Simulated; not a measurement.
# SnSe2/MgBr2: band offsets and transmission through a thin layer, part 4 of 5

Wanted: offsets, T(E) and decay with thickness for SnSe2/MgBr2. The lead is SnSe2 1T layers and the layer set into it MgBr2 1T layers, on a common net of side 3.84 Å (+0.0 % and +0.3 % against typed lattice constants near PBE's). Layer spacings come from each crystal relaxed along the normal on that net, and the joins take the mean spacing. The first steps treat the bulk crystals alone. r2SCAN has lattice constants of its own, so the true strain differs.

r2SCAN+D3(BJ) DFT, plane waves, PAW files (the session's first sound run).

So far, slowest decay in the lead, at its filling level (Å⁻¹): step 6 (transmission through the layer, stack SnSe2 12 / MgBr2 3 …) 0.104.

## 7. T(E) of the stack, stack SnSe2 12 / MgBr2 6, barrier thickness 12.41 Å

Level of this step: r2SCAN DFT, plane waves, PAW files; ballistic transmission by layer matching, the first crystal as both leads.

System of this step: SnSe2 (12) / MgBr2 (6). The cell holds 18 atoms: 8 Se, 4 Sn, 4 Br and 2 Mg. Its edges and angles: a = 3.840 Å, b = 3.840 Å, c = 37.316 Å, α = 90.0°, β = 90.0°, γ = 120.0°. Regions: 0: SnSe2, 12 atoms (8 Se and 4 Sn); 1: MgBr2, 6 atoms (4 Br and 2 Mg). The structure's axis is c.

A thicker layer on the same net, with the same lead.

input.yaml

```yaml
crystal:
  lattice:
    - [3.84, 0.0, 0.0]
    - [-1.92, 3.3255375505, 0.0]
    - [0.0, 0.0, 37.315750379]
  atoms:
    - { symbol: Se, position: [0.3333333333, 0.6666666667, 0.0] }
    - { symbol: Sn, position: [0.0, 0.0, 0.0420263402] }
    - { symbol: Se, position: [0.6666666667, 0.3333333333, 0.0840526804] }
    - { symbol: Se, position: [0.3333333333, 0.6666666667, 0.1661190354] }
    - { symbol: Sn, position: [0.0, 0.0, 0.2081453756] }
    - { symbol: Se, position: [0.6666666667, 0.3333333333, 0.2501717158] }
    - { symbol: Se, position: [0.3333333333, 0.6666666667, 0.3322380707] }
    - { symbol: Sn, position: [0.0, 0.0, 0.3742644109] }
    - { symbol: Se, position: [0.6666666667, 0.3333333333, 0.4162907512] }
    - { symbol: Se, position: [0.3333333333, 0.6666666667, 0.4983571061] }
    - { symbol: Sn, position: [0.0, 0.0, 0.5403834463] }
    - { symbol: Se, position: [0.6666666667, 0.3333333333, 0.5824097865] }
    - { symbol: Br, position: [0.3333333333, 0.6666666667, 0.6673117584] }
    - { symbol: Mg, position: [0.0, 0.0, 0.7073239286] }
    - { symbol: Br, position: [0.6666666667, 0.3333333333, 0.7473360989] }
    - { symbol: Br, position: [0.3333333333, 0.6666666667, 0.8350736877] }
    - { symbol: Mg, position: [0.0, 0.0, 0.8750858579] }
    - { symbol: Br, position: [0.6666666667, 0.3333333333, 0.9150980281] }
kpoints:
  mp_grid: { grid: [8, 8, 1] }
scf:
  occupations: { method: fermi_dirac, width: 0.02585 }
  max_iter: 120
hamiltonian:
  xc: r2scan
output:
  eigenvalues: true
  dos: { projected: true, e_range: [-5, 7], de: 0.05 }
  transmission:
    leads: [[4, 7]]
    kpoints: [[0.0, 0.0], [0.0, 0.4557]]
    e_range: [-1.94, 2.46]
    de: 0.06
  write_potential: true
  write_density: true
  volumetric_format: npy
  elf: true
checkpoint:
  write: b6.run
  compress: false
  write_wavefunctions: false
```

Run with:

```
> dft run input.yaml --threads 4 --pin off --max-ram 10240MiB --backend cpu --events-out ev --progress --plain --runs-dir out
```

Numbers of over 12 decimals in the logs are rounded to 6 here.

What it wrote:

```text
[...]
Crystal: 18 atoms, lattice volume = 476.525 Å³
Basis set: ecut = 500 eV, 11939 PW (Γ), exchange–correlation on 120×120×1152 points (64 copies of the dense FFT grid, shifted against one another)
Bands: 140, of which v1, the nominal top of the filled ones, is band 116 counted from 1 (115 counted from 0)
Symmetry: 12 space group operations
[...]
k-points: 10 of 64
[...]
SCF iter   1: F=—  HF=-83019.019032 eV  |F-HF|=—  |Δ(HF+E_count)|=         —  Δρ=5.75e-3  dr2=2.72e-1  dr2_τ=4.28e-2  ethr=1.77e-3  ⟨swp⟩=6.4  Hψ=5353  notcnv=0  defer=55
[...]
SCF iter   9: F=-83019.142404 eV  HF=-83019.142404 eV  |F-HF|=1.30e-8  |Δ(HF+E_count)|=   4.60e-7  Δρ=2.46e-6  dr2=3.77e-8  dr2_τ=9.64e-10  ethr=4.31e-11  ⟨swp⟩=10.5  Hψ=6532  notcnv=0
SCF 1 converged in 9 iterations: F = -83019.142404 eV  dr2 = 3.77e-8
[...]
transmission: 13 of 114 steps passed
transmission: 25 of 114 steps passed
[...]
transmission: 114 of 114 steps passed
SCF converged after 9 iterations
Free energy (F): -83019.142404 eV
[...]
Internal energy: -83019.142404 eV  (E = F + TS)
E sigma→0 (E₀):  -83019.142404 eV
Fermi energy:    6.691081 eV
[...]
--- Band table (eV; the first three rows and the last of 10) ---
  k-point 0: bands = [... 112 lower, 5.9934, 5.9934, 6.0274, 6.0274, 7.7625, 8.1529, 8.5489, 8.8616, ... 20 higher]
  k-point 1: bands = [... 112 lower, 6.0324, 6.0862, 6.0995, 6.1477, 8.5711, 8.6645, 8.7805, 8.8869, ... 20 higher]
  k-point 2: bands = [... 112 lower, 5.9265, 5.9935, 6.0255, 6.0992, 8.0131, 8.1859, 8.3891, 8.5442, ... 20 higher]
  k-point 9: bands = [... 112 lower, 5.4109, 5.5316, 5.6813, 5.7986, 7.9002, 8.1188, 8.3858, 8.6022, ... 20 higher]
--- Transmission ---
  basis      : 127 plane waves across, 57 finite elements along
  points     : 2, as listed
[...]
channels       : 0.000000e0 a spin
[...]
slowest decay  : 0.1038 /Å at (0.0000, 0.0000)
  junction   : crystal 0 to crystal 0, 10.87 to 41.98 Å
    transmission   : 0.000000e0 a spin
[...]
```

Run time: 37 s. Hardware: 4 threads of Arm Neoverse V2, shared host; peak memory 3 GiB; 2.4 min of CPU time.

This step gave:

| Quantity | Value |
| --- | --- |
| free energy | -83019.1424 eV |
| Fermi energy | 6.691 eV |

One spin. The transmission, mean over the listed wavevectors by energy, zero at the Fermi level:

```
energy (eV)  transmission, mean over the listed wavevectors
     -1.820                                          0.0337
     -1.580                                          0.0174
     -1.400                                          0.0113
     -1.220                                         0.00768
     -0.980                                         0.00410
     -0.800                                         0.00237
     -0.620                                          8.2e-4
     -0.380                                               0
     -0.200                                               0
     -0.020                                               0
      0.220                                               0
      0.400                                               0
      0.580                                          2.3e-4
      0.820                                          2.6e-5
      1.000                                          3.7e-4
      1.180                                          7.4e-4
      1.420                                          8.8e-4
      1.600                                          8.8e-4
      1.780                                          8.0e-4
      2.020                                          5.8e-4
      2.200                                          2.5e-4
      2.380                                               0
```

Projected DOS an atom over height of the atomic layer and energy from the Fermi level. Layers: Se Sn Se Se Sn Se Se Sn Se Se Sn Se Br Mg Br Br Mg Br; projections on atoms miss part of the total, and the computed bands can run out at the top of the range; a column is the mean of 2 neighbouring layers, the last of those left over.

Values in states/eV, 22 rows by 9 columns, each cell a mean:
```
0.16 0.10 0.19 0.19 0.10 0.16 0.05 0.03 0.05
0.48 0.27 0.55 0.55 0.27 0.48 0.05 0.02 0.05
1.01 0.43 0.92 0.92 0.43 1.01 0.08 0.03 0.08
0.88 0.36 0.84 0.84 0.36 0.88 0.54 0.19 0.54
0.91 0.37 0.95 0.95 0.37 0.91 0.51 0.17 0.51
0.35 0.13 0.35 0.35 0.13 0.35 0.09 0.03 0.09
0.07 0.02 0.06 0.06 0.02 0.07 0.00 0.00 0.00
0.00 0.00 0.00 0.00 0.00 0.00 0.00 0.00 0.00
0.05 0.05 0.07 0.07 0.05 0.05 0.00 0.00 0.00
0.57 0.49 0.54 0.54 0.49 0.57 0.00 0.00 0.00
0.49 0.45 0.51 0.51 0.45 0.49 0.00 0.00 0.00
0.11 0.09 0.10 0.10 0.09 0.11 0.00 0.00 0.00
0.00 0.00 0.00 0.00 0.00 0.00 0.00 0.00 0.00
0.10 0.25 0.15 0.15 0.25 0.10 0.00 0.00 0.00
0.94 1.88 0.88 0.88 1.88 0.94 0.03 0.01 0.03
0.94 1.36 0.84 0.84 1.36 0.94 0.06 0.05 0.06
0.39 0.62 0.43 0.43 0.62 0.39 0.26 0.53 0.26
0.58 0.83 0.62 0.62 0.83 0.58 1.43 3.12 1.43
0.75 0.94 0.75 0.75 0.94 0.75 1.03 1.98 1.03
0.57 0.69 0.59 0.59 0.69 0.57 0.84 1.57 0.84
0.40 0.44 0.40 0.40 0.44 0.40 0.41 0.76 0.41
0.53 0.54 0.53 0.53 0.54 0.53 0.90 1.57 0.90
```
Columns: height of the atomic layer (Å) from 0.78 to 33.4 (not evenly spaced); rows upwards: energy from the Fermi level (eV) from -4.97 to 6.92.

ELF in the ca plane at fractional y = 0.000, with atoms of Sn and Mg within 0.2 Å of it. It is the smooth field of the valence electrons, not physical close to the nuclei.

Ten even steps from '0' (0.00) to '9' (0.80), each cell a mean:
```
21000000012310013210000000000244400000000000
32110001123332233332100001231022113321000012
66531013566533335665410025777300157764100257
88862026888742246888730158999621489997300489
88873027888741147889840169999621489998300599
88872027888742247888830158999621489998300589
77751015777643246777620047898511378886200378
54320002345433334543200013554100035542000134
21000000012321023321000000110144301100000001
21000000012310013210000000000343410000000000
```
Columns run along c (16.0 Å, from fractional 0.41 to 0.84 of the cell), rows up along a (3.8 Å). Atoms in or near the plane, at fractional coordinates: Sn at (0.54, 0.00), Mg at (0.71, 0.00).

Valence density in the ca plane at fractional y = 0.000, with atoms of Sn and Mg within 0.2 Å of it. It is the smooth field of the valence electrons, not physical close to the nuclei.

Ten steps, logarithmic in the rise over the least value, from '0' (0 e/Å³) to '9' (14 e/Å³), each cell a mean:
```
12579852100000000124798521000000001247986310
12356532100000000113565321000000001134653211
11222222111000001112222221110000011122222211
22111112221000012221111122211000112211111222
22111112221100112221111122211000122211111222
22111112221100012221111122211000122211111222
22211122211000011222111222110000112221112221
11234322110000001112343221100000011123432211
12467742100000000123677421000000001136775210
12589962100000000125899631000000000248996310
```
Columns run along c (16.0 Å, from fractional 0.00 to 0.43 of the cell), rows up along a (3.8 Å). Atoms in or near the plane, at fractional coordinates: Sn at (0.04, 0.00), Sn at (0.21, 0.00), Sn at (0.37, 0.00).

Electrostatic potential energy in the ca plane at fractional y = 0.000, with atoms of Sn and Mg within 0.2 Å of it. With pseudopotentials it is smooth inside the atoms' cores, unlike the true potential.

Values in eV, 6 rows by 16 columns, each cell a mean:
```
 11   1   2  -3  10  12  12   8 -17 -14   9  12  12  10  -8 -23
 10   7  -3   3   9  12  11   9   3   4   9  11  12   9   5   2
  8   6   8   7   6  11  10   7   9   8   7  11  11   7   8   9
  9   7   7   7   7  11  11   7   8   8   7  11  11   8   8   8
 11   6  -6  -1  10  12  11   9  -1   0   9  12  12  10   2  -4
 11   0   7  -2   9  12  12   7 -22 -19   8  12  12  10 -12 -27
```
Columns run along c (16.0 Å, from fractional 0.47 to 0.90 of the cell; values clipped at the 3rd and 97th percentile), rows up along a (3.8 Å). Atoms in or near the plane, at fractional coordinates: Sn at (0.54, 0.00), Mg at (0.71, 0.00), Mg at (0.88, 0.00).

At the listed wavevectors the lead's channels close after -0.56 eV and open again at +0.46 eV (grid energies). At +0.66 eV, 0.2 eV over the upper of these grid energies, the mean transmission is 1.2e-4, and at -0.76 eV it is 0.0020. In the worse lead the potential repeats within 24 meV, which the program lets pass.

## 8. Band offsets

This step: Band offsets by the line-up of averaged potentials, r2SCAN DFT, plane waves, PAW files.

The middles of both crystals in the thickest stack are taken as bulk-like. The averaged potential there ties each bulk run's band edges to one scale.

align.yaml

```yaml
offset:
  left: { bulk: { run: SnSe2.run }, window: [6.751, 15.051], period: 6.1989 }
  right:
    bulk: { run: MgBr2.run }
    window: [26.413, 32.674]
    period: 6.2602
  interface: { run: b6.run, axis: 3 }
```

Run with:

```
> dft align-bands align.yaml -- --threads 4 --pin off
```

What it wrote:

```text
valence offset -1.440 eV, conduction offset +2.831 eV (right less left)
  left: levels by r2scan on the potential of r2scan; from 6.75 to 15.05 Å its average varies by 0.0008 eV and climbs by +0.0000; the bulk's density to 0.00 %
  right: levels by r2scan on the potential of r2scan; from 26.41 to 32.67 Å its average varies by 0.0049 eV and climbs by -0.0008; the bulk's density to 0.00 %
  line-up -1.7511 eV
```

The job ended after 0.08 s (4 threads).

This step gave:

| Item | Value |
| --- | --- |
| valence-band offset | -1.440 eV |
| conduction-band offset | 2.831 eV |
| line-up of the mean potentials | -1.751 eV |
| climb of the potential across the left window | 2.60e-5 eV |
| climb of the potential across the right window | -7.53e-4 eV |

The valence offset is -1.44 eV. Inside the windows the averaged potential varies by 0.0049 eV at most, within the program's limit of 0.03 eV. By hand: the valence edge lies +0.413 eV from the mean potential in the first crystal and +0.724 eV in the second, and the means differ by -1.751 eV across the join, so the offset is (+0.724) − (+0.413) + (-1.751) = -1.440 eV.

## 9. The alignment as a diagram

This step: Band alignment, r2SCAN DFT, plane waves, PAW files.

No new run: the edges on one scale.

Band alignment, in eV, zero at the valence edge of the left side:

```
                conduction bottom  valence top
SnSe2 (r2SCAN)               0.89         0.00
MgBr2 (r2SCAN)               3.72        -1.44
```

## 10. Relaxation

This step: r2SCAN+D3(BJ) DFT, plane waves, PAW files.

The stack is relaxed at a fixed cell, since the spacings at the joins were only estimated. The total length stays as laid. The atoms in the middle of the lead are held.

input.yaml, as its differences from that of step 7:

```diff
@@ -27,3 +27,3 @@
 scf:
-  occupations: { method: fermi_dirac, width: 0.02585 }
+  occupations: { method: fixed }
   max_iter: 120
@@ -31,17 +31,8 @@
   xc: r2scan
+  dispersion: d3bj
+relax:
+  f_tol: 0.03
+  max_steps: 40
+  constraints: [{ sites: [3, 4, 5, 6, 7, 8] }]
 output:
-  eigenvalues: true
-  dos: { projected: true, e_range: [-5, 7], de: 0.05 }
-  transmission:
-    leads: [[4, 7]]
-    kpoints: [[0.0, 0.0], [0.0, 0.4557]]
-    e_range: [-1.94, 2.46]
-    de: 0.06
-  write_potential: true
-  write_density: true
-  volumetric_format: npy
-  elf: true
-checkpoint:
-  write: b6.run
-  compress: false
-  write_wavefunctions: false
+  forces: true
```

Run with:

```
> dft run input.yaml --threads 4 --pin off --max-ram 10240MiB --backend cpu --events-out ev --progress --plain --runs-dir out
```

What it wrote:

```text
[...]
Crystal: 18 atoms, lattice volume = 476.525 Å³
Basis set: ecut = 500 eV, 11939 PW (Γ), exchange–correlation on 120×120×1152 points (64 copies of the dense FFT grid, shifted against one another)
Bands: 140, of which v1, the nominal top of the filled ones, is band 116 counted from 1 (115 counted from 0)
Symmetry: 12 space group operations
[...]
k-points: 10 of 64
[...]
SCF iter   1: F=—  HF=-83021.725144 eV  |F-HF|=—  |Δ(HF+E_count)|=         —  Δρ=5.75e-3  dr2=2.72e-1  dr2_τ=4.29e-2  ethr=1.77e-3  ⟨swp⟩=4.6  Hψ=4176  notcnv=0  defer=209
[...]
SCF iter   8: F=-83021.848332 eV  HF=-83021.848332 eV  |F-HF|=3.29e-7  |Δ(HF+E_count)|=   2.18e-6  Δρ=1.11e-5  dr2=7.43e-7  dr2_τ=1.84e-8  ethr=9.70e-9  ⟨swp⟩=2.5  Hψ=3945  notcnv=0
SCF 1 converged in 8 iterations: F = -83021.848332 eV  dr2 = 7.43e-7
[...]
relax step   1: F+E_penalty+E_count = -83021.84833206 eV  Δ(F+E_penalty+E_count) = +0.000e0 eV  max|allowed force component| = 3.631e-2 eV/Å  Δτ_max = 0.0000 Å  (8 SCF iters, dr2 threshold 2.25e-5 eV, accepted)
[...]
SCF iter  10: F=-83021.830868 eV  HF=-83021.830868 eV  |F-HF|=6.40e-10  |Δ(HF+E_count)|=   3.77e-8  Δρ=9.62e-7  dr2=9.65e-9  dr2_τ=1.43e-10  ethr=4.31e-11  ⟨swp⟩=4.0  Hψ=4321  notcnv=0
SCF 2 converged in 10 iterations: F = -83021.830868 eV  dr2 = 9.65e-9
relax step   2: F+E_penalty+E_count = -83021.83086830 eV  Δ(F+E_penalty+E_count) = +1.746e-2 eV  max|allowed force component| = 1.029e-1 eV/Å  Δτ_max = 0.1200 Å  (10 SCF iters, rejected (line search))
SCF iter   1: F=—  HF=-83021.653425 eV  |F-HF|=—  |Δ(HF+E_count)|=         —  Δρ=6.08e-3  dr2=9.59e-2  dr2_τ=4.90e-1  ethr=4.84e-4  ⟨swp⟩=4.7  Hψ=3058  notcnv=0  defer=219
[...]
SCF iter   9: F=-83021.849703 eV  HF=-83021.849703 eV  |F-HF|=1.64e-8  |Δ(HF+E_count)|=   6.72e-8  Δρ=2.55e-6  dr2=4.85e-8  dr2_τ=1.80e-9  ethr=4.31e-11  ⟨swp⟩=5.0  Hψ=5009  notcnv=0
SCF 3 converged in 9 iterations: F = -83021.849703 eV  dr2 = 4.85e-8
relax step   3: F+E_penalty+E_count = -83021.84970284 eV  Δ(F+E_penalty+E_count) = -1.371e-3 eV  max|allowed force component| = 2.518e-2 eV/Å  Δτ_max = 0.0465 Å  (9 SCF iters, accepted)
[...]
SCF iter   2: F=-83021.849703 eV  HF=-83021.849703 eV  |F-HF|=9.39e-9  |Δ(HF+E_count)|=   1.35e-8  Δρ=1.63e-6  dr2=2.28e-8  dr2_τ=3.24e-10  ethr=2.09e-11  ⟨swp⟩=3.0  Hψ=3660  notcnv=0
SCF 4 converged in 2 iterations: F = -83021.849703 eV  dr2 = 2.28e-8
SCF converged after 2 iterations
Free energy (F): -83021.849703 eV
[...]
Internal energy: -83021.849703 eV  (E = F + TS)
E sigma→0 (E₀):  -83021.849703 eV
Fermi energy:    6.159501 eV
[...]
--- Forces (eV/Å), atoms counted from 1 ---
  atom   1  Se     0.00000000     0.00000000    -0.00782196
  atom   2  Sn     0.00000000    -0.00000000     0.00160814
  atom   3  Se     0.00000000    -0.00000000    -0.00382220
  atom   4  Se    -0.00000000     0.00000000     0.01020923
  atom   5  Sn     0.00000000     0.00000000     0.00345320
  atom   6  Se    -0.00000000    -0.00000000     0.00060257
  atom   7  Se     0.00000000     0.00000000    -0.00060257
  atom   8  Sn    -0.00000000    -0.00000000    -0.00345320
  atom   9  Se     0.00000000    -0.00000000    -0.01020923
  atom  10  Se    -0.00000000     0.00000000     0.00382220
  atom  11  Sn    -0.00000000     0.00000000    -0.00160814
  atom  12  Se     0.00000000    -0.00000000     0.00782196
  atom  13  Br     0.00000000     0.00000000    -0.01944577
  atom  14  Mg    -0.00000000    -0.00000000    -0.00112315
  atom  15  Br    -0.00000000    -0.00000000     0.02518636
  atom  16  Br    -0.00000000     0.00000000    -0.02518636
  atom  17  Mg     0.00000000     0.00000000     0.00112315
  atom  18  Br     0.00000000    -0.00000000     0.01944577
  max |Σ_I F_I| component: 9.29e-18 eV/Å
--- Relaxed structure (3 steps of the walk, 2 accepted, 0 SCFs on fresh bases) ---
  F+E_penalty+E_count = -83021.84970284 eV   max|allowed force component| = 2.518e-2 eV/Å
  atoms:
    - { symbol: Se, position: [0.333333, 0.666667, 0.00124606] }
    - { symbol: Sn, position: [1.7288793794807087e-18, 4.939655369944874e-19, 0.043216] }
    - { symbol: Se, position: [0.666667, 0.333333, 0.085234] }
    - { symbol: Se, position: [0.333333, 0.666667, 0.166119] }
    - { symbol: Sn, position: [0.0, 0.0, 0.208145] }
    - { symbol: Se, position: [0.666667, 0.333333, 0.250172] }
    - { symbol: Se, position: [0.333333, 0.666667, 0.332238] }
    - { symbol: Sn, position: [0.0, 0.0, 0.374264] }
    - { symbol: Se, position: [0.666667, 0.333333, 0.416291] }
    - { symbol: Se, position: [0.333333, 0.666667, 0.497176] }
    - { symbol: Sn, position: [-1.728879379480708e-18, -4.939655369944872e-19, 0.539194] }
    - { symbol: Se, position: [0.666667, 0.333333, 0.581164] }
    - { symbol: Br, position: [0.333333, 0.666667, 0.667761] }
    - { symbol: Mg, position: [4.494379913075814e-19, 1.2841085465930935e-19, 0.707633] }
    - { symbol: Br, position: [0.666667, 0.333333, 0.747516] }
    - { symbol: Br, position: [0.333333, 0.666667, 0.834894] }
    - { symbol: Mg, position: [-4.494379913075812e-19, -1.2841085465930923e-19, 0.874777] }
    - { symbol: Br, position: [0.666667, 0.333333, 0.914648] }
```

Wall time 63 s (4 threads); peak memory 3 GiB; 4.2 min of CPU time.

Step by step:

```
step  energy less that of the first step (eV)  largest force component (eV/Å)
   1                                   0.0000                          0.0363
   2                                   0.0175                          0.1028
   3                                  -0.0014                          0.0252
```

Relaxation step 2 was tried and not accepted.

Forces are held to the 12 operations that the run works with; a distortion that breaks them can't arise in this run.

The atoms that moved most (Å):

```
atom     dx     dy      dz  length
 Se1  0.000  0.000   0.046   0.046
Se12  0.000  0.000  -0.046   0.046
 Sn2  0.000  0.000   0.044   0.044
Sn11  0.000  0.000  -0.044   0.044
 Se3  0.000  0.000   0.044   0.044
Se10  0.000  0.000  -0.044   0.044
Br13  0.000  0.000   0.017   0.017
Br18  0.000  0.000  -0.017   0.017
```

Final coordinates:

```cif
data_structure
_symmetry_space_group_name_H-M 'P 1'
_symmetry_Int_Tables_number 1
_cell_length_a 3.8400
_cell_length_b 3.8400
_cell_length_c 37.3158
_cell_angle_alpha 90.000
_cell_angle_beta 90.000
_cell_angle_gamma 120.000
_cell_volume 476.52
loop_
_atom_site_label
_atom_site_type_symbol
_atom_site_fract_x
_atom_site_fract_y
_atom_site_fract_z
_atom_site_occupancy
Se1 Se 0.33333 0.66667 0.00125 1
Sn2 Sn 0.00000 0.00000 0.04322 1
Se3 Se 0.66667 0.33333 0.08523 1
Se4 Se 0.33333 0.66667 0.16612 1
Sn5 Sn 0.00000 0.00000 0.20815 1
Se6 Se 0.66667 0.33333 0.25017 1
Se7 Se 0.33333 0.66667 0.33224 1
Sn8 Sn 0.00000 0.00000 0.37426 1
Se9 Se 0.66667 0.33333 0.41629 1
Se10 Se 0.33333 0.66667 0.49718 1
Sn11 Sn 0.00000 0.00000 0.53919 1
Se12 Se 0.66667 0.33333 0.58116 1
Br13 Br 0.33333 0.66667 0.66776 1
Mg14 Mg 0.00000 0.00000 0.70763 1
Br15 Br 0.66667 0.33333 0.74752 1
Br16 Br 0.33333 0.66667 0.83489 1
Mg17 Mg 0.00000 0.00000 0.87478 1
Br18 Br 0.66667 0.33333 0.91465 1
```

This step gave:

- free energy: -83021.8497 eV
- Fermi energy: 6.160 eV

The largest force component on a free atom ends at 0.025 eV/Å.

(Continued in part 5 of 5.)

[Logs are printed without paths, hosts, clocks, repeated set-up lines and the standing remarks that a program may print on its own settings, such as how far it seeks lower states.]

[Hosts, paths, dates, database ids (printed as entryN), source tags and the programs' standing remarks are cut or masked in the printed files.]
